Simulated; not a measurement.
Entries from a set of simulations; values are calculated unless marked as measured.

### Simulated STM of Pb(531)

The cell holds 11 atoms: 11 Pb. Its edges and angles: a = 6.062 Å, b = 6.062 Å, c = 25.367 Å, α = 90.0°, β = 90.0°, γ = 99.6°. Vacuum lies along c.

```
Pb
1.0
     6.06249    0.00000    0.00000
    -1.01041    5.97769    0.00000
     0.00000    0.00000   25.36703
Pb
11
Cartesian
  4.0417 3.7574 8.5000
  0.0000 1.0247 9.3367
  1.0104 4.2698 10.1734
  3.0830 1.5838 10.8691
  4.0540 4.8355 11.7524
  0.0672 2.0300 12.6178
  1.0936 5.2598 13.4411
  3.1395 2.5409 14.2708
  4.0970 5.7891 15.1476
  0.1468 3.1070 15.8605
  2.0477 0.4386 16.6527
```

| Quantity | Value |
| --- | --- |
| method | plane-wave DFT, PBE-D3(BJ), built-in PAW; Tersoff-Hamann images (and 1 further level or step) |
| program | unnamed code |
| settings of one run | cutoff 420 eV, 10×10×1 k-mesh, Fermi-Dirac occupations, smearing width 0.05 eV, surface Pb(531), biases (-0.3, -1, -2, 0.3, 1, 2) V, heights (3, 5) Å |
| cost | 4 runs, 9.8 min in all on 4 threads of Arm Neoverse V2, shared host (the runs of this entry) |
| notes | The program’s warnings: xc potential rough in thin density. The in-plane cell was held at the value typed in, not relaxed. Spin-orbit coupling is left out, which matters for the bands of elements this heavy. |
| work function | 3.70 eV |
| filled states, sample bias -0.3 V, setpoint the mean density at 3 Å | corrugation 1.4 Å, highest over Pb |
| filled states, sample bias -0.3 V, setpoint the mean density at 5 Å | corrugation 0.67 Å, highest over Pb |
| filled states, sample bias -1 V, setpoint the mean density at 3 Å | corrugation 1.4 Å, highest over Pb |
| filled states, sample bias -1 V, setpoint the mean density at 5 Å | corrugation 0.72 Å, highest over Pb |
| filled states, sample bias -2 V, setpoint the mean density at 3 Å | corrugation 1.3 Å, highest over Pb |
| filled states, sample bias -2 V, setpoint the mean density at 5 Å | corrugation 0.71 Å, highest over Pb |
| empty states, sample bias +0.3 V, setpoint the mean density at 3 Å | corrugation 1.7 Å, highest over Pb |
| empty states, sample bias +0.3 V, setpoint the mean density at 5 Å | corrugation 0.78 Å, highest over Pb |
| empty states, sample bias +1 V, setpoint the mean density at 3 Å | corrugation 1.4 Å, highest over Pb |
| empty states, sample bias +1 V, setpoint the mean density at 5 Å | corrugation 0.68 Å, highest over Pb |
| empty states, sample bias +2 V, setpoint the mean density at 3 Å | corrugation 1.4 Å, highest over Pb |
| empty states, sample bias +2 V, setpoint the mean density at 5 Å | corrugation 0.68 Å, highest over Pb |

The bright spots lie over Pb in the filled states and over Pb in the empty states, with corrugations from 0.67 to 1.7 Å. Between 3 and 5 Å the density falls as exp(−2κz) with κ from 0.84 to 1.13 Å⁻¹, so the current drops by a factor of 5.4 to 9.6 per ångström.

[Logs are printed without paths, hosts, clocks, repeated set-up lines and the standing remarks that a program may print on its own settings, such as how far it seeks lower states.]

[Hosts, paths, dates, database ids (printed as entryN), source tags and the programs' standing remarks are cut or masked in the printed files.]
